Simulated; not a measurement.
# CrTe2 monolayer (2H): phonon inputs changed

Aim: a phonon run on CrTe2 monolayer (2H) at the usual settings, then tests of other inputs against it.

Method: DFT PBE, scalar-relativistic, plane waves, PAW.

## (1) The starting structure

The cell holds 3 atoms: 1 Cr and 2 Te. Its edges and angles: a = 3.482 Å, b = 3.482 Å, c = 31.000 Å, α = 90.0°, β = 90.0°, γ = 120.0°. Vacuum lies along c.

## (2) Zone-centre response

The cell comes from relaxations at this level that are not shown. The zone centre comes first: it holds the modes that light can see, as far as symmetry allows. The response to a homogeneous field gives the Born charges and the dielectric tensor, and its change with displacement the Raman tensors.

File input.yaml:

```yaml
crystal:
  lattice:
    - [3.4816133192, 0.0, 0.0]
    - [-1.7408066596, 3.0151655806, 0.0]
    - [0.0, 0.0, 31.0]
  atoms:
    - { symbol: Cr, position: [0.3333333333, 0.6666666667, 0.3225806452] }
    - { symbol: Te, position: [0.6666666667, 0.3333333333, 0.3776519681] }
    - { symbol: Te, position: [0.6666666667, 0.3333333333, 0.2675093223] }
  periodic: [true, true, false]
kpoints:
  mp_grid: { grid: [12, 12, 1] }
hamiltonian:
  xc: pbe
scf:
  occupations: { method: fixed }
output:
  eigenvalues: true
phonons:
  method: dfpt
  dielectric: true
  raman: true
```

Launch:

```sh
$ dft run input.yaml --threads 8 --pin off --max-ram 14336MiB --backend cpu --events-out ev --progress --plain --runs-dir out
```

Numbers of over 12 decimals in the logs are rounded to 6 here.

What it wrote:

```text
Warning: phonons.dielectric: true without phonons.rigid_motions: the static dielectric tensor ε⁰ will be withheld (ε∞, Z* and the rows of modes are given); for a crystal or a slab, whose only rigid motions are the translations, set phonons.rigid_motions: translations
Warning: crystal.symmetry: narrowed to the stabiliser of the run's FFT grids — unitary ops 12 → 6. A phonons.method: dfpt run fills in the rows of the dynamical matrix that it does not solve by its symmetry operations, which is exact only for operations that map its FFT grids onto themselves: filled in by any other, the frequencies could depend on the order in which like atoms are typed, or, by more than the grids' own error, on where the crystal sits among the grids' points. Excluded: 6 operations. The run can therefore solve more perturbations, solve them on more k-points, or both, and cost more. [rest of the remark cut]
Engine: dft, x86_64-unknown-linux-gnu
Pseudopotentials: kind: paw
Pseudopotential: Cr, paw, valence charge 14, recommended cutoff 420 eV (normal), Cr.paw
Pseudopotential: Te, paw, valence charge 16, recommended cutoff 420 eV (normal), Te.paw
Functional definition: PBE
  parameter kappa = 0.804
  parameter beta = 0.066725
  exchange = pbe_x(kappa = kappa, mu = beta*pi^2/3)
  correlation = pbe_c(beta = beta)
Crystal: 3 atoms, lattice volume = 325.427 Å³
Basis set: ecut = 420 eV, 6337 PW (Γ), exchange–correlation on 48×48×432 points (8 copies of the dense FFT grid, shifted against one another)
Bands: 28, of which v1, the nominal top of the filled ones, is band 23 counted from 1 (22 counted from 0)
Symmetry: 12 space group operations
k-points: 43 of 144 (irreducible under 2 space group operations, time reversal used)
Non-local potential: Cr, projectors of the file, l = 0: 3, l = 1: 2, l = 2: 3, l = 3: 1
Non-local potential: Te, projectors of the file, l = 0: 2, l = 1: 2, l = 2: 2, l = 3: 2
PAW form: soft (Blöchl's): semilocal exchange-correlation on the pseudo side does not see the compensation charge
PAW one-centre angular grid: Cr, 590 points (default); XC on 64 Gauss nodes
PAW one-centre angular grid: Te, 590 points (default); XC on 64 Gauss nodes
Initial density: superposition of atomic densities (neutral atoms: chi_scale 0, normalization atom), corrected by the library's trained network
Initial wavefunctions: pseudopotential atomic-orbital guess
Functional: x = pbe(κ = 0.804, μ = 0.219515), c = pbe(β = 0.066725)
SCF iter   1: F=—  HF=-17337.892980 eV  |F-HF|=—  |Δ(HF+E_count)|=         —  Δρ=1.68e-3  dr2=6.20e-3  ethr=1.77e-3  ⟨swp⟩=7.5  Hψ=5687  notcnv=0  defer=124
preconditioner: auto → Resta (q_TF=auto, 1.969 Å⁻¹)  ε∞=2.8  [insulator: Δε(μ)=0.532 eV  Ē_g=6.584 eV  n_scr=18 (ndim 8)  ℏωp=8.7 eV  f_vac=0.756  ε∞_Penn≈2.8  vacuum switching on, ρ_ref=3.1e-3 e/Å³]
SCF iter   2: F=—  HF=-17337.894146 eV  |F-HF|=—  |Δ(HF+E_count)|=   1.17e-3  Δρ=2.64e-3  dr2=3.47e-2  ethr=1.35e-5  ⟨swp⟩=4.8  Hψ=3454  notcnv=0  defer=128
SCF iter   3: F=—  HF=-17337.893616 eV  |F-HF|=—  |Δ(HF+E_count)|=   5.30e-4  Δρ=2.06e-3  dr2=1.97e-2  ethr=1.35e-5  ⟨swp⟩=4.0  Hψ=2517  notcnv=0  defer=129
SCF iter   4: F=—  HF=-17337.893252 eV  |F-HF|=—  |Δ(HF+E_count)|=   3.64e-4  Δρ=8.76e-4  dr2=3.55e-3  ethr=1.35e-5  ⟨swp⟩=2.9  Hψ=1610  notcnv=0  defer=129
SCF iter   5: F=—  HF=-17337.893471 eV  |F-HF|=—  |Δ(HF+E_count)|=   2.19e-4  Δρ=2.60e-4  dr2=3.06e-4  ethr=7.72e-6  ⟨swp⟩=2.0  Hψ=1619  notcnv=0  defer=129
SCF iter   6: F=—  HF=-17337.893480 eV  |F-HF|=—  |Δ(HF+E_count)|=   9.66e-6  Δρ=1.73e-5  dr2=1.20e-6  ethr=6.64e-7  ⟨swp⟩=2.3  Hψ=1594  notcnv=0  defer=126
SCF iter   7: F=—  HF=-17337.893548 eV  |F-HF|=—  |Δ(HF+E_count)|=   6.78e-5  Δρ=4.27e-6  dr2=1.27e-7  ethr=2.61e-9  ⟨swp⟩=4.3  Hψ=2831  notcnv=0  defer=129
SCF iter   8: F=—  HF=-17337.893548 eV  |F-HF|=—  |Δ(HF+E_count)|=   1.52e-7  Δρ=1.73e-6  dr2=1.11e-8  ethr=2.76e-10  ⟨swp⟩=3.0  Hψ=2066  notcnv=0  defer=127
SCF iter   9: F=—  HF=-17337.893548 eV  |F-HF|=—  |Δ(HF+E_count)|=   2.99e-8  Δρ=1.86e-7  dr2=1.66e-10  ethr=2.40e-11  ⟨swp⟩=3.1  Hψ=2021  notcnv=0  defer=127
SCF iter  10: F=-17337.893548 eV  HF=-17337.893548 eV  |F-HF|=8.73e-11  |Δ(HF+E_count)|=   1.91e-9  Δρ=7.18e-8  dr2=9.93e-12  ethr=1.00e-12  ⟨swp⟩=27.7  Hψ=12421  notcnv=0
SCF 1 converged in 10 iterations: F = -17337.893548 eV  dr2 = 9.93e-12
  greatest PAW one-centre occupation: 1.000 electrons in one spin orbital (limit 2), on the Cr atom at site 0 (counted from 0), in its partial waves of l = 0
DFPT response loops at Γ: preconditioner auto → none (the input reference at scf.mixing.eps_inf says where Resta's filter doesn't serve); β = 0.50; Broyden in place of MSR1
── the response to a field inside a basis, on 16×16×2 k-points: an SCF that follows is theirs, and a resumed run solves both again ──
Bands: 24, of which v1, the nominal top of the filled ones, is band 23 counted from 1 (22 counted from 0)
k-points: 136
Initial density: handed on by an earlier stage of this run
Initial wavefunctions: pseudopotential atomic-orbital guess (no wavefunctions were taken with the density)
Eigensolver: Dense (136 Hₖ)
SCF iter   1: F=—  HF=-17337.880464 eV  |F-HF|=—  |Δ(HF+E_count)|=         —  Δρ=5.85e-5  dr2=3.69e-6  ethr=1.00e-1
preconditioner: auto → Resta (q_TF=auto, 1.969 Å⁻¹)  ε∞=3.7  [insulator: Δε(μ)=0.532 eV  Ē_g=5.269 eV  n_scr=18 (ndim 8)  ℏωp=8.7 eV  f_vac=0.754  ε∞_Penn≈3.7  vacuum switching on, ρ_ref=2.0e-3 e/Å³]
SCF iter   2: F=—  HF=-17337.880468 eV  |F-HF|=—  |Δ(HF+E_count)|=   3.16e-6  Δρ=3.72e-5  dr2=2.12e-6  ethr=8.03e-9
SCF iter   3: F=—  HF=-17337.880472 eV  |F-HF|=—  |Δ(HF+E_count)|=   4.83e-6  Δρ=9.98e-5  dr2=4.90e-5  ethr=4.62e-9  recentre
SCF iter   4: F=—  HF=-17337.880469 eV  |F-HF|=—  |Δ(HF+E_count)|=   3.50e-6  Δρ=5.34e-6  dr2=5.92e-8  ethr=4.62e-9
SCF iter   5: F=—  HF=-17337.880469 eV  |F-HF|=—  |Δ(HF+E_count)|=   4.09e-8  Δρ=2.24e-6  dr2=2.43e-8  ethr=1.29e-10
SCF iter   6: F=—  HF=-17337.880469 eV  |F-HF|=—  |Δ(HF+E_count)|=   7.30e-9  Δρ=2.95e-7  dr2=4.39e-10  ethr=5.28e-11
SCF iter   7: F=-17337.880469 eV  HF=-17337.880469 eV  |F-HF|=2.55e-11  |Δ(HF+E_count)|=  2.40e-10  Δρ=1.30e-7  dr2=8.81e-11  ethr=1.00e-12
SCF 1 converged in 7 iterations: F = -17337.880469 eV  dr2 = 8.81e-11
DFPT response loops at Γ: mixed as the last ones told, above
DFPT response loops at Γ: mixed as the last ones told, above
SCF converged after 10 iterations
Free energy (F): -17337.893548 eV
Harris-Foulkes:  -17337.893548 eV  (|F-HF|=8.73e-11)
Internal energy: -17337.893548 eV  (E = F + TS)
E sigma→0 (E₀):  -17337.893548 eV
Fermi energy:    -4.818689 eV
--- Per-component energies (eV) ---
  E_band       = -1428.945308
  E_kinetic    = 706.105220
  E_local      = -113446.382824  (includes V_loc(G=0)·N_el)
  E_nonlocal   = -540.198321
  E_hartree    = 56619.974191
  E_xc         = -388.380598
  E_vxc        = -386.620278  (∫ρ·V_xc dr)
  E_paw        = -10521.238263  (= ΣΔE_a)
  E_vpaw       = -1001.797230  (= ΣTr[D̂ρ^β])
  E_aug_tail   = 0.000002  (compensation charges beyond the density's cutoff)
  E_ewald      = 50232.227045
  E_smearing   = -0.000000  (= −TS)
  E_closure    = 0.000000  (closes the sum)
  Σ components = -17337.893548   (vs F -17337.893548, Δ=0.00e0)
--- Band table (eV; the first three rows and the last of 43) ---
  k-point 0: bands = [... 19 lower, -6.0494, -5.4590, -5.4590, -5.0758, -1.7224 (-1.7224°), -1.7224 (-1.7224°), -1.7175, -1.7175, ... 1 higher]
  k-point 1: bands = [... 19 lower, -6.0071, -5.5494, -5.4780, -5.0846, -2.3068, -2.2448, -1.9534, -1.7394, ... 1 higher]
  k-point 2: bands = [... 19 lower, -5.8875, -5.7846, -5.6639, -5.1471, -3.2212, -3.0296, -2.4948, -1.7833, ... 1 higher]
  k-point 42: bands = [... 19 lower, -7.6279, -7.4882, -5.9871, -5.0291, -4.0429, -3.7972, -3.3803, -2.1272, ... 1 higher]
  ° read free of the cell's end (the report's vacuum.weakly_bound_levels)
--- Phonons (Γ-DFPT): 6 representative perturbations + reference, on 43 of 144 k-points (Σ response iterations 30) ---
  ASR residual: 3.772e-5 → 0.000e0 eV/Å²; symmetrization residual: 5.458e-5 eV/Å²
  The last average, over the group as it would stand without the narrowing to the FFT grids, took up to 2.636e-6 eV/Å² of the zone centre's force constants
  ASR residual per site (eV/Å²): 3.77e-5 2.16e-5 2.69e-5
  Γ frequencies (cm⁻¹): 0.00 0.00 0.00 102.94 102.94 161.30 262.82 262.82 330.60
  ε∞ (high-frequency dielectric tensor):
        7.017300     0.000000    -0.000000
        0.000000     7.017300     0.000000
       -0.000000     0.000000     1.199413
  α∞ (the layer's polarisability for a field applied outside it; Å, Gaussian; ε∞ is over the cell's 31.000 Å):
       14.844088     0.000000    -0.000000
        0.000000    14.844088     0.000000
       -0.000000     0.000000     0.491932
  ε⁰ (static dielectric tensor): not given — the deck does not say what the cell's rigid motions are, and on a molecule in a box or a wire the rigid rotations would enter the sum over the modes at Γ. For a crystal or a slab, whose only rigid motions are the translations, set phonons.rigid_motions: translations.
  Born effective charges Z* (e; rows j = field, columns β = displacement):
    site 0:
        -4.09833   -0.00000   -0.00000
        -0.00000   -4.09833   -0.00000
         0.00000   -0.00000   -0.14141
    site 1:
         2.04916    0.00000   -0.00000
         0.00000    2.04916    0.00000
        -0.00000    0.00000    0.07070
    site 2:
         2.04916   -0.00000    0.00000
         0.00000    2.04916    0.00000
        -0.00000    0.00000    0.07070
  Z* charge neutrality: 1.396e-3 e pre-enforcement
  solved inside a basis spanned on kpoints, on 16×16×2 k-points transformed towards the longest dipole: ε∞ is read to err by 2.6e-2, Z* by 1.8e-2 e (field_mesh: kpoints solves on kpoints); Z* is corrected for what the basis lacks
  Raman tensors (in the event stream and the table raman_tensors.tsv): an entry may err by 2.6e0 Å², one of the second-order susceptibility by 5.1e0 pm/V (basis, points and sum rule); their sum over the sites missed zero by 2.190e-3 Å² ahead of its enforcement
  optical modes at Γ without the LO–TO term, one row a degenerate level:
      ω (cm⁻¹)  modes    IR ((D/Å)²/amu)  static Raman (Å⁴/amu)  depolarisation
        102.94      2             0.0000                 0.2278           0.750
        161.30      1             0.0000               425.7997           0.118
        262.82      2            17.9420               124.2761           0.750
        330.60      1             0.0107                 0.0000               —
```

The job ended after 4.6 min (8 threads of Intel Xeon 6975P-C (Granite Rapids), shared host; peak memory 3.9 GiB; 32 min of CPU time).

Numbers from this step:

| Property | Result |
| --- | --- |
| gap on the k-mesh | 0.5289 eV |
| sum-rule residual before enforcement | 3.77e-5 eV/Å² |
| miss of the charge sum rule | 0.001396 e |
| estimated error of the dielectric tensor | 0.02583 |
| estimated error of the Born charges | 0.01826 e |
| point group | -6m2 |
| area per atom | 3.499 Å² |
| highest optical mode at the zone centre (no LO-TO term) | 330.6 cm⁻¹ |
| lowest optical zone-centre mode | 102.9 cm⁻¹ |
| largest Born charge (third of the trace) | -2.779 e |

Without the LO-TO term. Patterns of degenerate modes are one choice out of their space. The modes at Γ (shares of kinetic energy by element, %):

| mode | frequency (cm⁻¹) | symmetry | Cr % | Te % |
| --- | --- | --- | --- | --- |
| 1 | 0.0 | acoustic | 17 | 83 |
| 2 | 0.0 | acoustic | 17 | 83 |
| 3 | 0.0 | acoustic | 17 | 83 |
| 4 | 102.9 | E'' | 0 | 100 |
| 5 | 102.9 | E'' | 0 | 100 |
| 6 | 161.3 | A1' | 0 | 100 |
| 7 | 262.8 | E' | 83 | 17 |
| 8 | 262.8 | E' | 83 | 17 |
| 9 | 330.6 | A2'' | 83 | 17 |

Displacements in mode 5 (102.9 cm⁻¹), the largest set to 1:
```
Cr1  0.00  0.00  0.00
Te2  0.24  1.00  0.00
Te3 -0.24 -1.00  0.00
```

Displacements in mode 7 (262.8 cm⁻¹), the largest set to 1:
```
Cr1  0.00  1.00  0.00
Te2  0.00 -0.20  0.00
Te3  0.00 -0.20  0.00
```

Before it was imposed, the acoustic sum rule was missed by 3.8e-5 eV/Å² and the charge sum rule by 0.0014 e. Small misses are needed for a sound result but don't prove that mesh and cutoff are converged. The lowest optical mode is real, 103 cm⁻¹.

## (3) The dispersion

Stability and thermal properties need the whole zone. Linear response on a 6×6×1 q mesh gives force constants as far as a supercell of that size would, and the tensors from the zone-centre run are typed in so that the long-range dipole term is interpolated apart.

input.yaml, the sections that differ from step 2:

```yaml
phonons:
  method: dfpt
  qmesh: [6, 6, 1]
  temperatures: { t_max: 1000, t_step: 50 }
  qpath:
    path:
      - [0.0, 0.0, 0.0]
      - [0.5, 0.0, 0.0]
      - [0.33333333, 0.33333333, 0.0]
      - [0.0, 0.0, 0.0]
    npoints: 10
  isolated: true
  non_analytic_term:
    high_frequency_dielectric_tensor: [[7.0173, 0.0, 0.0], [0.0, 7.0173, 0.0], [0.0, 0.0, 1.1994]]
    born_effective_charges:
      - { species: Cr, tensor: [[-4.0983, 0.0, 0.0], [0.0, -4.0983, 0.0], [0.0, 0.0, -0.1414]] }
      - { species: Te, tensor: [[2.0492, 0.0, 0.0], [0.0, 2.0492, 0.0], [0.0, 0.0, 0.0707]] }
      - { species: Te, tensor: [[2.0492, 0.0, 0.0], [0.0, 2.0492, 0.0], [0.0, 0.0, 0.0707]] }
    source: "zone-centre run at this cell"
# crystal, kpoints, hamiltonian, scf, output: as in step 2
```

What it wrote:

```text
Warning: phonons: the dynamical matrix that this run interpolates holds no multipole term above the dipole-dipole one, and a site of this crystal is no centre of inversion, so its interpolated transverse optical and acoustic branches and sound speeds can stay off near Gamma, and the density of states and the thermodynamics with them. What a run solves at a wave vector of phonons.qpoints, Gamma apart, where the deck admits one, is free of this, and under fd what a larger phonons.supercell samples
[...]
Crystal: 3 atoms, lattice volume = 325.427 Å³
Basis set: ecut = 420 eV, 6337 PW (Γ), exchange–correlation on 48×48×432 points (8 copies of the dense FFT grid, shifted against one another)
Bands: 28, of which v1, the nominal top of the filled ones, is band 23 counted from 1 (22 counted from 0)
Symmetry: 12 space group operations
k-points: 19 of 144 (irreducible under 6 space group operations, time reversal used)
[...]
SCF iter   1: F=—  HF=-17337.892313 eV  |F-HF|=—  |Δ(HF+E_count)|=         —  Δρ=1.65e-3  dr2=5.59e-3  ethr=1.77e-3  ⟨swp⟩=7.4  Hψ=2531  notcnv=0  defer=55
[...]
SCF iter  11: F=-17337.893548 eV  HF=-17337.893548 eV  |F-HF|=9.82e-11  |Δ(HF+E_count)|=  3.20e-10  Δρ=3.48e-8  dr2=6.02e-12  ethr=1.00e-12  ⟨swp⟩=26.4  Hψ=4998  notcnv=0
SCF 1 converged in 11 iterations: F = -17337.893548 eV  dr2 = 6.02e-12
[...]
NSCF: frozen V_eff on 19 k-points
[...]
DFPT response loops at q = (0, 0, 0) (fractional): preconditioner auto → none (the input reference at scf.mixing.eps_inf says where Resta's filter doesn't serve); β = 0.50; Broyden in place of MSR1
[...]
SCF converged after 11 iterations
Free energy (F): -17337.893548 eV
[...]
Internal energy: -17337.893548 eV  (E = F + TS)
E sigma→0 (E₀):  -17337.893548 eV
Fermi energy:    -4.818685 eV
[...]
--- Band table (eV; the first three rows and the last of 19) ---
  k-point 0: bands = [... 19 lower, -6.0494, -5.4590, -5.4590, -5.0758, -1.7224 (-1.7224°), -1.7224 (-1.7224°), -1.7175, -1.7175, ... 1 higher]
  k-point 1: bands = [... 19 lower, -6.0071, -5.5494, -5.4780, -5.0846, -2.3068, -2.2448, -1.9534, -1.7394, ... 1 higher]
  k-point 2: bands = [... 19 lower, -5.8875, -5.7846, -5.6639, -5.1471, -3.2212, -3.0296, -2.4948, -1.7833, ... 1 higher]
  k-point 18: bands = [... 19 lower, -8.1115, -7.6829, -6.0843, -4.8187, -4.2897, -3.5472, -3.3720, -1.8169, ... 1 higher]
  ° read free of the cell's end (the report's vacuum.weakly_bound_levels)
--- Phonons (Γ-DFPT): 6 representative perturbations + reference (Σ response iterations 29) ---
  ASR residual: 6.800e-5 → 0.000e0 eV/Å²; symmetrization residual: 5.075e-5 eV/Å²
[...]
ASR residual per site (eV/Å²): 6.80e-5 5.75e-5 5.43e-5
  Γ frequencies (cm⁻¹): 0.00 0.00 0.00 102.94 102.94 161.30 262.82 262.82 330.60
--- Phonons (arbitrary-q DFPT): 7 irreducible q on the 6×6×1 mesh ---
  q = [0.0000, 0.0000, 0.0000] (star 1, of the zone-centre solve; hermiticity 5.85e-6, symmetrization 2.52e-12, taken by the last average 8.65e-8): -0.00 0.00 0.00 102.94 102.94 161.30 262.82 262.82 330.60
  q = [0.0000, 0.1667, 0.0000] (star 6, 9 solved perturbations on 78 of 144 k-point pairs; hermiticity 3.04e-6, symmetrization 1.94e-10, taken by the last average 2.85e-7): 27.57 39.83 67.95 106.90 120.36 154.24 263.81 275.61 319.73
[...]
q = [0.1667, 0.1667, 0.0000] (star 6, 6 solved perturbations in 666 linear systems a pass and spin channel, the states on 144 of 144 k-point pairs; hermiticity 4.99e-6, symmetrization 1.82e-10, taken by the last average 6.87e-7): 60.57 69.63 92.61 115.40 133.45 145.70 255.60 277.96 304.87
[...]
sum rule: each row above includes the acoustic sum rule's correction from the zone centre's row sums; it moved no ω² by more than (0.60 cm⁻¹)²
  mesh force constants: q→R imaginary residual 1.11e-16; ASR residual 6.800e-5 → 0.000e0 eV/Å²; symmetrization residual 1.421e-14 eV/Å²
  interpolated dispersion: 31 rows × 9 modes
  density of states and harmonic sums: on the 24×24×1 q-mesh, interpolated from the force constants of a 6×6×1 supercell (with the dipole–dipole term of supplied tensors)
  largest difference from the sums on the solved wave vectors: F 2.90e-2 eV, S 3.58e-5 and C_V 6.73e-6 eV/K
  zero-point energy: 0.090528 eV/cell   skipped modes (ω ≤ 0): 3   left out of the sums: 5.79e-4 of the cell's modes: C_V's classical limit lies that fraction below 3 k_B per atom; for a crystal, a wire or a layer, F and S can be off by more, and a phonons.interpolated_qmesh denser along its periods is the remedy for the sampling
```

Wall time 5.7 min (8 threads); peak memory 3.4 GiB.

Numbers from this step:

| Property | Result |
| --- | --- |
| sum-rule residual before enforcement | 6.80e-5 eV/Å² |
| lowest frequency on the path | 0 cm⁻¹ |
| highest frequency on the path or at a solved wavevector | 330.6 cm⁻¹ |
| mean frequency | 162.3 cm⁻¹ |
| lowest mode on the q mesh (acoustic modes at Γ apart) | 27.57 cm⁻¹ |
| zero-point energy per atom | 30.18 meV |
| heat capacity at 300 K | 23.42 J/(mol atoms K) |
| vibrational entropy at 300 K | 36.09 J/(mol atoms K) |
| edges of the widest gap between branches, on path and mesh | 161.3, 241.7 cm⁻¹ |

Frequencies (cm⁻¹) solved at each irreducible wavevector; negative means imaginary. Frequencies by wavevector, by row:

| q in reciprocal lattice units | star | mode 1 | mode 2 | mode 3 | mode 4 | mode 5 | mode 6 | mode 7 | mode 8 | mode 9 |
| --- | --- | --- | --- | --- | --- | --- | --- | --- | --- | --- |
| 0 0 0 | 1 | 0 | 0 | 0 | 102.9 | 102.9 | 161.3 | 262.8 | 262.8 | 330.6 |
| 0 0.1667 0 | 6 | 27.6 | 39.8 | 68 | 106.9 | 120.4 | 154.2 | 263.8 | 275.6 | 319.7 |
| 0 0.3333 0 | 6 | 68.2 | 74.7 | 105.9 | 114.2 | 137.4 | 146.1 | 260.1 | 270.4 | 299.9 |
| 0 -0.5 0 | 3 | 78.1 | 101.3 | 104.7 | 117.4 | 138.2 | 152 | 256.4 | 268.7 | 289 |
| 0.1667 0.1667 0 | 6 | 60.6 | 69.6 | 92.6 | 115.4 | 133.4 | 145.7 | 255.6 | 278 | 304.9 |
| 0.1667 0.3333 0 | 12 | 79.8 | 93.7 | 99.3 | 125.3 | 136.7 | 146.1 | 247.3 | 279.9 | 287.9 |
| 0.3333 0.3333 0 | 2 | 60.4 | 103.9 | 114.5 | 128.4 | 137.1 | 138.3 | 241.7 | 280.7 | 285.4 |

Symmetry leaves 7 wavevectors to solve. The lowest mode among them, the acoustic zeros apart, lies at q = (0, 0.167, 0) and is real, 27.6 cm⁻¹.

(Part 1 of 2 ends here.)

[Logs are printed without paths, hosts, clocks, repeated set-up lines and the standing remarks that a program may print on its own settings, such as how far it seeks lower states.]

[Hosts, paths, dates, database ids (printed as entryN), source tags and the programs' standing remarks are cut or masked in the printed files.]
